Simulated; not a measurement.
# Simulated STM of Co(0001)-(√3×√3)R30°-Te, hcp site, part 3 of 4

Wanted: filled- and empty-state images of Co(0001)-(√3×√3)R30°-Te, hcp site.

Plane-wave DFT, PBE-D3(BJ), built-in PAW (the session's first sound run).

So far. Step 2 (Relaxing the slab): The work function of the upper face is 4.49 eV.

## (3) Band densities for the images (continued)

Level of this step: plane-wave DFT, PBE-D3(BJ), built-in PAW; Tersoff-Hamann images.

States from 0 to 1.2 eV. The planar mean of the window's density by height over the top atom:

```
height over the top atom (Å)  planar mean of the window's density (e/Å³)
                        1.50                                     0.00579
                        1.75                                     0.00345
                        2.00                                     0.00203
                        2.25                                     0.00119
                        2.50                                      7.0e-4
                        2.75                                      4.1e-4
                        3.00                                      2.4e-4
                        3.25                                      1.4e-4
                        3.50                                      8.1e-5
                        3.75                                      4.7e-5
                        4.00                                      2.7e-5
                        4.25                                      1.6e-5
                        4.50                                      9.2e-6
                        4.75                                      5.3e-6
                        5.00                                      3.1e-6
                        5.25                                      1.8e-6
                        5.50                                      1.0e-6
                        5.75                                      6.0e-7
                        6.00                                      3.5e-7
                        6.25                                      2.1e-7
                        6.50                                      1.2e-7
                        6.75                                      7.1e-8
                        7.00                                      4.1e-8
```

Projected DOS per atom over height of the atomic layer and energy from the Fermi level. Layers: Co3 Co3 Co3 Co3 Te from below.

Ten even steps from '_' (0.11 states/eV) to '@' (2.94 states/eV), each cell a mean:
```
__________
__________
__________
__________
__________
__________
::----::..
++++++==..
==::::--..
--::::----
==----==::
%%%%@@%%..
@@%%%%##..
%%**++**..
**++++**::
@@######::
**++****--
--++++++==
======----
::--====--
::==--::::
__::::....
```
Columns: height of the atomic layer (Å) from 8.5 to 16.5; rows upwards: energy from the Fermi level (eV) from -4.97 to 3.92.

Site moment by atom:

```
atom  site moment (μB)
 Co1              1.82
 Co2              1.82
 Co3              1.82
 Co4              1.74
 Co5              1.74
 Co6              1.74
 Co7              1.62
 Co8              1.62
 Co9              1.69
Co10              1.56
Co11              1.56
Co12              1.56
Te13             -0.03
```

Spin density in the ca plane at fractional y = 0.000, with atoms of Co and Te within 0.2 Å of it.

Values in e/Å³, 6 rows by 16 columns, each cell a mean:
```
0.0 0.0 0.2 1.0 0.0 0.0 0.2 0.7 0.0 0.0 0.0 0.0 0.0 0.0 0.0 0.0
0.5 2.0 0.0 0.0 0.3 2.0 0.0 0.0 0.0 0.0 0.0 0.0 0.0 0.0 0.0 0.0
0.3 1.1 0.0 0.0 0.2 1.1 0.0 0.0 0.0 0.0 0.0 0.0 0.0 0.0 0.0 0.0
0.0 0.0 0.0 0.0 0.0 0.0 0.0 0.0 0.0 0.0 0.0 0.0 0.0 0.0 0.0 0.0
0.0 0.0 0.0 0.0 0.0 0.0 0.0 0.1 0.0 0.0 0.0 0.0 0.0 0.0 0.0 0.0
0.0 0.0 0.3 2.0 0.0 0.0 0.4 1.8 0.0 0.0 0.0 0.0 0.0 0.0 0.0 0.0
```
Columns run along c (16.0 Å, from fractional 0.30 to 0.93 of the cell), rows up along a (4.3 Å). Atoms in or near the plane, at fractional coordinates: Co at (0.33, 0.67), Co at (0.42, 0.00), Co at (0.50, 0.67), Co at (0.57, 0.01), Te at (0.65, 0.67).

Band density in the ca plane at fractional y = 0.000, with atoms of Co and Te within 0.2 Å of it.

Values in units of 1e-2 Å⁻³, 6 rows by 16 columns, each cell a mean:
```
0.2 0.2 0.6 2.2 0.2 0.1 0.8 3.0 0.2 0.2 0.1 0.0 0.0 0.0 0.0 0.0
0.9 3.5 0.1 0.1 1.0 4.5 0.1 0.1 0.2 0.2 0.2 0.0 0.0 0.0 0.0 0.0
0.5 2.0 0.1 0.1 0.6 2.4 0.1 0.1 0.2 0.2 0.2 0.0 0.0 0.0 0.0 0.0
0.1 0.1 0.0 0.0 0.0 0.1 0.0 0.1 0.1 0.2 0.1 0.0 0.0 0.0 0.0 0.0
0.1 0.1 0.1 0.2 0.0 0.1 0.2 0.3 0.1 0.0 0.0 0.0 0.0 0.0 0.0 0.0
0.1 0.1 0.8 4.4 0.1 0.1 1.7 6.9 0.2 0.1 0.0 0.0 0.0 0.0 0.0 0.0
```
Columns run along c (16.0 Å, from fractional 0.30 to 0.93 of the cell), rows up along a (4.3 Å). Atoms in or near the plane, at fractional coordinates: Co at (0.33, 0.67), Co at (0.42, 0.00), Co at (0.50, 0.67), Co at (0.57, 0.01), Te at (0.65, 0.67).

Band density in the ca plane at fractional y = 0.000, with atoms of Co and Te within 0.2 Å of it.

Ten steps, logarithmic in the rise over the least value, from '0' (0.0 Å⁻³) to '9' (1.2 Å⁻³), each cell a mean:
```
11111125873100000258731122210000000000000000
12232113431111221123311222221000000000000000
13675211110124652001101111111000000000000000
24897200000136973000001111111000000000000000
13564210000124641000001111111000000000000000
12222101110012210001101122221000000000000000
11111000110001110000000112110000000000000000
11111000110001110000000001100000000000000000
11111001221001111122210000000000000000000000
11111113553100111246631100000000000000000000
11111125994100001379952111100000000000000000
```
Columns run along c (16.0 Å, from fractional 0.30 to 0.93 of the cell), rows up along a (4.3 Å). Atoms in or near the plane, at fractional coordinates: Co at (0.33, 0.67), Co at (0.42, 0.00), Co at (0.50, 0.67), Co at (0.57, 0.01), Te at (0.65, 0.67).

By hand: a state at energy E under a flat barrier decays with κ = 0.512 √(barrier in eV) Å⁻¹. For the window at +0.05 V the mean barrier is 4.49 − (+0.03) = 4.47 eV, so κ = 1.08 Å⁻¹ for states at the zone centre; the fit gives 1.09 Å⁻¹. The two agree.

Over the biases and setpoints the corrugation runs from 0.12 to 0.55 Å.

## (4) Varying the input

A run with a changed input: it repeats the earlier run that gave the images with kpoints.mp_grid.grid from [18, 18, 1] to [4, 4, 1]; its output block differs too.

Input file input.yaml:

```yaml
crystal:
  lattice:
    - [4.347447527, 0.0, 0.0]
    - [2.1737237635, 3.765, 0.0]
    - [0.0, 0.0, 25.3758277229]
  atoms:
    - { symbol: Co, position: [0.0, 0.3333333333, 0.334964443], spin: 1.7 }
    - { symbol: Co, position: [0.3333333333, 0.6666666667, 0.334964443], spin: 1.7 }
    - { symbol: Co, position: [0.6666666667, 0.0, 0.334964443], spin: 1.7 }
    - { symbol: Co, position: [-1.7e-09, 0.0, 0.4151829101], spin: 1.7 }
    - { symbol: Co, position: [0.333333335, 0.3333333317, 0.4151829101], spin: 1.7 }
    - { symbol: Co, position: [0.6666666667, 0.6666666683, 0.4151829101], spin: 1.7 }
    - { symbol: Co, position: [0.0, 0.3333333333, 0.4938397592], spin: 1.7 }
    - { symbol: Co, position: [0.3333333333, 0.6666666667, 0.4938397592], spin: 1.7 }
    - { symbol: Co, position: [0.6666666667, 0.0, 0.4950801442], spin: 1.7 }
    - { symbol: Co, position: [0.0095045224, 0.0, 0.5709526476], spin: 1.7 }
    - { symbol: Co, position: [0.3238288109, 0.3428378557, 0.5709526476], spin: 1.7 }
    - { symbol: Co, position: [0.6666666667, 0.6571621443, 0.5709526476], spin: 1.7 }
    - { symbol: Te, position: [0.6666666667, 1.0, 0.6501495053] }
magnetization:
  spin_polarized: true
kpoints:
  mp_grid: { grid: [4, 4, 1] }
hamiltonian:
  xc: pbe
  dispersion: d3bj
scf:
  occupations: { method: fermi_dirac, width: 0.05 }
  convergence: { dr2_threshold: 1.0e-09 }
  n_extra_bands: 26
efield:
  axis: 3
  dipole_correction: true
  ramp_position: 0.97
  ramp_width: 0.06
output:
  band_densities: [{ e_range: [-0.4, 0] }, { e_range: [0, 0.4] }]
  write_potential: true
  write_density: true
  volumetric_format: npy
```

The run is started by

```
$ dft run input.yaml --threads 8 --pin off --max-ram 12288MiB --backend cpu --events-out ev --progress --plain --runs-dir out
```

Numbers of over 12 decimals in the logs are rounded to 6 here.

The program printed:

```text
[...]
Crystal: 13 atoms, lattice volume = 415.355 Å³
Basis set: ecut = 420 eV, 8143 PW (Γ)
Bands: 136, of which v1, the nominal top of the filled ones, is band 110 counted from 1 (109 counted from 0)
Symmetry: 6 space group operations
k-points: 4 of 16 (time reversal used)
[...]
Starting moments: Σ|m| = 20.4 μB on 12 of 13 sites
[...]
SCF iter   1: F=—  HF=-68489.046679 eV  |F-HF|=—  |Δ(HF+E_count)|=         —  Δρ=4.68e-2 (↑1.85e-2 ↓4.68e-2)  dr2=3.95e1  dr2_m=2.78e0  M=20.515 μB ∫|m|=21.360 μB  β_m=1.00  ethr=3.10e-3  p=-0.000 e·Å  D=-1.25e-6 V/Å  ΔV_dip=0.00 eV  dr2_dipole=5.49e0  V_vac-E_F(+/−)=7.19/7.19 eV  ⟨swp⟩=9.6  Hψ=5617  notcnv=0  defer=17
[...]
SCF iter  19: F=-68495.067536 eV  HF=-68495.067536 eV  |F-HF|=5.82e-10  |Δ(HF+E_count)|=  4.37e-10  Δρ=1.10e-7 (↑7.21e-8 ↓1.10e-7)  dr2=1.33e-10  dr2_m=6.76e-12  M=19.638 μB ∫|m|=21.805 μB  ethr=1.00e-12  p=0.048 e·Å  D=2.10e-2 V/Å  ΔV_dip=-0.53 eV  dr2_dipole=5.76e-12  V_vac-E_F(+/−)=4.45/4.99 eV  ⟨swp⟩=11.4  Hψ=3989  notcnv=0
SCF 1 converged in 19 iterations: F = -68495.067536 eV  dr2 = 1.33e-10
[...]
SCF converged after 19 iterations
Magnetization: 19.6376 μB (119.8188 up, 100.1812 down)
Absolute magnetization: 21.8134 μB (∫|ρ↑−ρ↓|, with the PAW one-centre terms)
[...]
Per-site moments (μB) at R_I (Å): [(1.819978, 1.030734), (1.819978, 1.030734), (1.816543, 1.030734), (1.787653, 1.017461), (1.787653, 1.017461), (1.787653, 1.017461), (1.654254, 0.999488), (1.654254, 0.999488), (1.726535, 1.004366), (1.572300, 0.999488), (1.572300, 0.999488), (1.572300, 0.999488), (-0.045630, 1.032102)]
Free energy (F): -68495.067536 eV
[...]
Internal energy: -68494.956905 eV  (E = F + TS)
E sigma→0 (E₀):  -68495.012221 eV
Entropy (-TS):   -0.110631 eV (-8.510 meV/atom)
Fermi energy:    3.748644 eV
Dipole field:    D = 0.020997 V/Å  (p = 0.048196 e·Å, saw-weighted, corrected)
Work function:   Φ+ = 4.4526 eV   Φ− = 4.9854 eV
[...]
--- Band table (eV; the first three rows and the last of 8) ---
  k-point 0 ↑: bands = [... 106 lower, 2.4482, 2.4533, 2.5628, 2.5628, 2.6811, 2.6811, 2.8349, 2.8349, ... 22 higher]
  k-point 1 ↑: bands = [... 106 lower, 2.4251, 2.5740, 2.6051, 2.6646, 2.6915, 2.7547, 2.8941, 2.9059, ... 22 higher]
  k-point 2 ↑: bands = [... 106 lower, 2.6409, 2.6560, 2.7229, 2.7695, 2.8047, 2.8552, 2.9798, 3.0158, ... 22 higher]
  k-point 3 ↓: bands = [... 106 lower, 4.3740, 4.3774, 4.5133, 4.5179, 4.6114, 4.6812, 4.7030, 4.7298, ... 22 higher]
--- Band densities, each state counted as filled ---
  window                                       electrons  max residual (eV)  cut levels
  e_range: [-0.4, 0]                 1.562500 + 4.250000             2.0e-6           0
  e_range: [0, 0.4]                  1.625000 + 4.250000             4.7e-6           0
```

It took 20 s on 8 threads of Intel Xeon Platinum 8175M at 2.50GHz (Skylake/Cascade Lake), shared host; peak memory 2.1 GiB; 2 min of CPU time.

```
                                                   quantity  this run  earlier run  difference
                             work function, upper face (eV)     4.453        4.492      -0.040
                             work function, lower face (eV)     4.985        4.972       0.013
                              dipole along the normal (e·Å)   0.04820      0.04340      0.0048
                                          total moment (μB)     19.64        19.42        0.22
                             decay constant at -0.4 V (Å⁻¹)     1.214        1.184       0.030
               corrugation at -0.4 V, setpoint from 3 Å (Å)    0.4167       0.3479       0.069
corrugation at -0.4 V, setpoint from 3 Å, polarised tip (Å)    0.3809       0.3107       0.070
                             decay constant at +0.4 V (Å⁻¹)     1.133        1.143     -0.0097
               corrugation at +0.4 V, setpoint from 3 Å (Å)    0.4667       0.5540      -0.087
```

What moves beyond 0.01 in its unit (for the dipole 0.5 % and 5e-5 e·Å, for corrugations under 0.1 Å a tenth of their size): dipole along the normal (+0.0048 e·Å), total moment (+0.217 μB), corrugation at +0.4 V, setpoint from 3 Å (-0.0873 Å), corrugation at -0.4 V, setpoint from 3 Å, polarised tip (+0.0703 Å) and corrugation at -0.4 V, setpoint from 3 Å (+0.0688 Å), among others.

The change shows in the results, which are not taken further.

## (5) Varying the input: scf.n_extra_bands = 16

Another changed input: it repeats the earlier run that gave the images with scf.n_extra_bands from 26 to 16; its output block differs too.

input.yaml, as its differences from that of step 4:

```diff
@@ -22,3 +22,3 @@
 kpoints:
-  mp_grid: { grid: [4, 4, 1] }
+  mp_grid: { grid: [18, 18, 1] }
 hamiltonian:
@@ -29,3 +29,3 @@
   convergence: { dr2_threshold: 1.0e-09 }
-  n_extra_bands: 26
+  n_extra_bands: 16
 efield:
```

The program printed:

```text
[...]
Crystal: 13 atoms, lattice volume = 415.355 Å³
Basis set: ecut = 420 eV, 8143 PW (Γ)
Bands: 126, of which v1, the nominal top of the filled ones, is band 110 counted from 1 (109 counted from 0)
Symmetry: 6 space group operations
k-points: 37 of 324 (time reversal used)
[...]
Starting moments: Σ|m| = 20.4 μB on 12 of 13 sites
[...]
SCF iter   1: F=—  HF=-68486.062438 eV  |F-HF|=—  |Δ(HF+E_count)|=         —  Δρ=3.79e-2 (↑1.87e-2 ↓3.79e-2)  dr2=3.85e1  dr2_m=2.28e0  M=20.175 μB ∫|m|=21.052 μB  β_m=1.00  ethr=3.10e-3  p=-0.000 e·Å  D=-1.25e-6 V/Å  ΔV_dip=0.00 eV  dr2_dipole=5.59e0  V_vac-E_F(+/−)=7.02/7.02 eV  ⟨swp⟩=7.9  Hψ=46880  notcnv=0
[...]
SCF iter  18: F=-68495.089064 eV  HF=-68495.089064 eV  |F-HF|=9.17e-10  |Δ(HF+E_count)|=  2.91e-11  Δρ=1.25e-7 (↑6.64e-8 ↓1.25e-7)  dr2=1.76e-10  dr2_m=1.13e-11  M=19.421 μB ∫|m|=21.499 μB  ethr=1.00e-12  p=0.043 e·Å  D=1.89e-2 V/Å  ΔV_dip=-0.48 eV  dr2_dipole=1.09e-11  V_vac-E_F(+/−)=4.49/4.97 eV  ⟨swp⟩=5.8  Hψ=30823  notcnv=0
SCF 1 converged in 18 iterations: F = -68495.089064 eV  dr2 = 1.76e-10
[...]
SCF converged after 18 iterations
Magnetization: 19.4208 μB (119.7104 up, 100.2896 down)
Absolute magnetization: 21.5075 μB (∫|ρ↑−ρ↓|, with the PAW one-centre terms)
[...]
Per-site moments (μB) at R_I (Å): [(1.822509, 1.030734), (1.822509, 1.030734), (1.824290, 1.030734), (1.738137, 1.017461), (1.738137, 1.017461), (1.738137, 1.017461), (1.623263, 0.999488), (1.623263, 0.999488), (1.693585, 1.004366), (1.562148, 0.999488), (1.562148, 0.999488), (1.562148, 0.999488), (-0.027949, 1.032102)]
Free energy (F): -68495.089064 eV
[...]
Internal energy: -68494.981403 eV  (E = F + TS)
E sigma→0 (E₀):  -68495.035233 eV
Entropy (-TS):   -0.107660 eV (-8.282 meV/atom)
Fermi energy:    3.742343 eV
Dipole field:    D = 0.018911 V/Å  (p = 0.043409 e·Å, saw-weighted, corrected)
Work function:   Φ+ = 4.4924 eV   Φ− = 4.9723 eV
[...]
--- Band table (eV; the first three rows and the last of 74) ---
  k-point 0 ↑: bands = [... 106 lower, 2.4309, 2.4350, 2.5622, 2.5622, 2.6669, 2.6669, 2.8322, 2.8322, ... 12 higher]
  k-point 1 ↑: bands = [... 106 lower, 2.4328, 2.4383, 2.5681, 2.5715, 2.6325, 2.6674, 2.8348, 2.8404, ... 12 higher]
  k-point 2 ↑: bands = [... 106 lower, 2.4233, 2.4586, 2.5256, 2.5890, 2.5935, 2.6698, 2.8413, 2.8478, ... 12 higher]
  k-point 36 ↓: bands = [... 106 lower, 4.3480, 4.3480, 4.4277, 4.4407, 4.4407, 4.5568, 4.5568, 4.5689, ... 12 higher]
--- Band densities, each state counted as filled ---
  window                                       electrons  max residual (eV)  cut levels
  e_range: [-0.4, 0]                 1.379630 + 4.250000             5.4e-6           0
  e_range: [0, 0.4]                  1.469136 + 4.472222             4.4e-6           0
```

It took 3 min on 8 threads; peak memory 5.2 GiB; 23 min of CPU time.

Numbers from this step:

* dipole along the normal: 0.04341 e·Å
* step between the vacuum levels: -0.4799 eV

(Continued in part 4 of 4.)

[Logs are printed without paths, hosts, clocks, repeated set-up lines and the standing remarks that a program may print on its own settings, such as how far it seeks lower states.]

[Hosts, paths, dates, database ids (printed as entryN), source tags and the programs' standing remarks are cut or masked in the printed files.]
